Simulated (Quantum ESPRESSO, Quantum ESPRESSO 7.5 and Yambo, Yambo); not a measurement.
**As (buckled honeycomb monolayer): bands and cutoff in G0W0 with Yambo**

Wanted: a converged G0W0 gap of As (buckled honeycomb monolayer), or an estimate of the limit.

Method: PBE and many-body steps on it, plane waves, in Quantum ESPRESSO 7.5 and Yambo 5.3.0.

Report form: the programs' logs are mostly left out.

## 1. The starting structure

The cell holds 2 atoms: 2 As. Its edges and angles: a = 3.611 Å, b = 3.611 Å, c = 14.000 Å, α = 90.0°, β = 90.0°, γ = 120.0°. Vacuum lies along c.

The structure was relaxed with PBE. The runs that relaxed it are not among those shown.

## 2. Empty states on the mesh, 6×6×1 mesh, 225 bands

This step: Quantum ESPRESSO 7.5; DFT, PBE, plane waves, norm-conserving pseudopotentials.

The sums over transitions need many empty states on a uniform mesh; this step solves for them.

The input, pw.in:

```
&control
  calculation = 'nscf'
  prefix = 'x'
  outdir = 'o'
  pseudo_dir = 'pseudo'
/
&system
  ibrav = 0
  nat = 2
  ntyp = 1
  ecutwfc = 76.0
  nbnd = 225
  force_symmorphic = .true.
/
&electrons
  conv_thr = 1e-9
  electron_maxstep = 80
  diago_full_acc = .true.
  diago_thr_init = 5e-6
/
ATOMIC_SPECIES
  As 74.922 As.upf
CELL_PARAMETERS angstrom
  3.6113928119 0.0000000000 0.0000000000
  -1.8056964060 3.1275579181 0.0000000000
  0.0000000000 0.0000000000 14.0000000000
ATOMIC_POSITIONS crystal
  As 0.3333333333 0.6666666667 0.4503491445
  As 0.6666666667 0.3333333333 0.5496508555
K_POINTS automatic
  6 6 1 0 0 0
```

Started as:

```bash
$ OMP_NUM_THREADS=1 mpirun -n 4 pw.x -nk 4 -in pw.in > pw.out
```

The job ended after 59 s (4 MPI ranks of Arm Neoverse V1, shared host; peak memory 1.1 GiB; 4 min of CPU time).

Numbers from this step:

```
gap                                                           : 1.638 eV
k of the valence top                                          : 0, 0, 0
k of the conduction bottom                                    : 0, 0.3333, 0
least direct gap                                              : 1.936 eV
k points computed                                             : 7
lowest point of the top converged band, above the valence top : 66.9914 eV
```

On this mesh the gap is 1.638 eV.

The density comes from a self-consistent run that is not shown.

## 3. Conversion and set-up

This step: Yambo 5.3.0; conversion and set-up on PBE, plane waves, norm-conserving pseudopotentials.

The states are converted to the many-body program's format and the q mesh is built.

Started as:

```bash
$ (cd o/x.save; p2y > p2y.log; mv SAVE ../..); yambo > setup.log
```

## 4. 58 bands, 95.2 eV

G0W0 replaces the xc potential by the self-energy, built once from these orbitals. Only a window of levels is corrected, while the sums run over the empty bands that the input names.

This step: G0W0 on PBE, plane waves, norm-conserving pseudopotentials.

The input, gw1.in:

```
HF_and_locXC
gw0
dyson
ppa
em1d
rim_cut
rim_w
RandQpts= 3000000
RandGvec= 100 RL
CUTGeo= "slab z"
RandGvecW= 9 RL
EXXRLvcs= 76 Ry
VXCRLvcs= 304 Ry
Chimod= "HARTREE"
% BndsRnXp
 1 | 58 |
%
NGsBlkXp= 7 Ry
% LongDrXp
 1 | 1 | 0 |
%
% GbndRnge
 1 | 58 |
%
DysSolver= "n"
ExtendOut
PPAPntXp= 27.21138 eV
% QPkrange
 1 | 1 | 14 | 17 |
 3 | 3 | 14 | 17 |
%
```

Started as:

```bash
$ OMP_NUM_THREADS=1 mpirun -n 4 yambo -F gw1.in -J gw1 -C gw1 > gw1.log
```

Numbers from this step:

```yaml
g0w0_gap_on_the_points_computed: 2.816 eV
starting_gap_on_the_mesh: 1.638 eV
k_of_the_valence_top: 0, 0, 0
k_of_the_conduction_bottom: 0, 0.3333, 0
least_direct_g0w0_gap_on_the_computed_points: 3.235 eV
z_at_the_valence_top: 0.7407
z_at_the_conduction_bottom: 0.7472
```

The gap on the mesh goes from 1.64 eV to 2.82 eV, a correction of +1.18 eV.

## 5. 112 bands, 129.3 eV

gw2.in, as its differences from gw1.in of step 4:

```diff
@@ -15,5 +15,5 @@
 % BndsRnXp
- 1 | 58 |
+ 1 | 112 |
 %
-NGsBlkXp= 7 Ry
+NGsBlkXp= 9.5 Ry
 % LongDrXp
@@ -22,3 +22,3 @@
 % GbndRnge
- 1 | 58 |
+ 1 | 112 |
 %
```

Started as:

```bash
$ OMP_NUM_THREADS=1 mpirun -n 4 yambo -F gw2.in -J gw2 -C gw2 > gw2.log
```

This step gave:

```
G0W0 gap on the points computed              : 2.850 eV
starting gap on the mesh                     : 1.638 eV
k of the valence top                         : 0, 0, 0
k of the conduction bottom                   : 0, 0.3333, 0
least direct G0W0 gap on the computed points : 3.236 eV
Z at the valence top                         : 0.7382
Z at the conduction bottom                   : 0.7454
```

Against G0W0 in Yambo (6×6×1 mesh, 58 bands, screening to 95.2 eV, Godby-Needs plasmon pole), the gap moves by +0.034 eV.

## 6. 225 bands, 163.3 eV

gw3.in, as its differences from gw2.in of step 5:

```diff
@@ -15,5 +15,5 @@
 % BndsRnXp
- 1 | 112 |
+ 1 | 225 |
 %
-NGsBlkXp= 9.5 Ry
+NGsBlkXp= 12 Ry
 % LongDrXp
@@ -22,3 +22,3 @@
 % GbndRnge
- 1 | 112 |
+ 1 | 225 |
 %
```

Started as:

```bash
$ OMP_NUM_THREADS=1 mpirun -n 4 yambo -F gw3.in -J gw3 -C gw3 > gw3.log
```

Numbers from this step:

| Property | Result |
| --- | --- |
| G0W0 gap on the points computed | 2.904 eV |
| starting gap on the mesh | 1.638 eV |
| k of the valence top | 0, 0, 0 |
| k of the conduction bottom | 0, 0.3333, 0 |
| least direct G0W0 gap on the computed points | 3.249 eV |

Against G0W0 in Yambo (6×6×1 mesh, 112 bands, screening to 129.3 eV, Godby-Needs plasmon pole), the gap moves by +0.054 eV.

## 7. Side by side

| run | mesh | bands | screening cutoff (eV) | DFT gap (eV) | gap on the mesh (eV) | direct (eV) |
| --- | --- | --- | --- | --- | --- | --- |
| 58 bands, 95.2 eV | 6×6×1 | 58 | 95.2 | 1.638 | 2.816 | 3.235 |
| 112 bands, 129.3 eV | 6×6×1 | 112 | 129.3 | 1.638 | 2.850 | 3.236 |
| 225 bands, 163.3 eV | 6×6×1 | 225 | 163.3 | 1.638 | 2.904 | 3.249 |

## 8. Results

```yaml
58_bands_95p2_ev: 2.816 eV
112_bands_129p3_ev: 2.850 eV
225_bands_163p3_ev: 2.904 eV
known_limits: not at the basis limit; exchange with frozen shells missing; no spin-orbit coupling
```

From the first rung to the last the gap moves by +0.09 eV. The steps are not yet shrinking, so no limit is drawn. In the G0W0 runs levels were corrected at 2 k points alone, so a gap called «on the mesh» is the least over those, and an edge elsewhere would be missed. The norm-conserving file of at least one element keeps a d shell over frozen s and p shells of the same row. Exchange with those shells is missing from the self-energy, an error of 0.3 to 0.9 eV in cases checked, whose sign depends on which edge lies on those atoms. The many-body steps are scalar-relativistic: spin-orbit coupling is not in them.

[Paths, hosts, dates, memory and timing lines, banners, echoed tables and standing remarks are left out of the program output.]

[Logs are printed without paths, hosts, clocks, repeated set-up lines and the standing remarks that a program may print on its own settings, such as how far it seeks lower states.]

[Runs of the session that timed out or met a known fault of the program may be left out.]

[Hosts, paths, dates, database ids (printed as entryN), source tags and the programs' standing remarks are cut or masked in the printed files.]
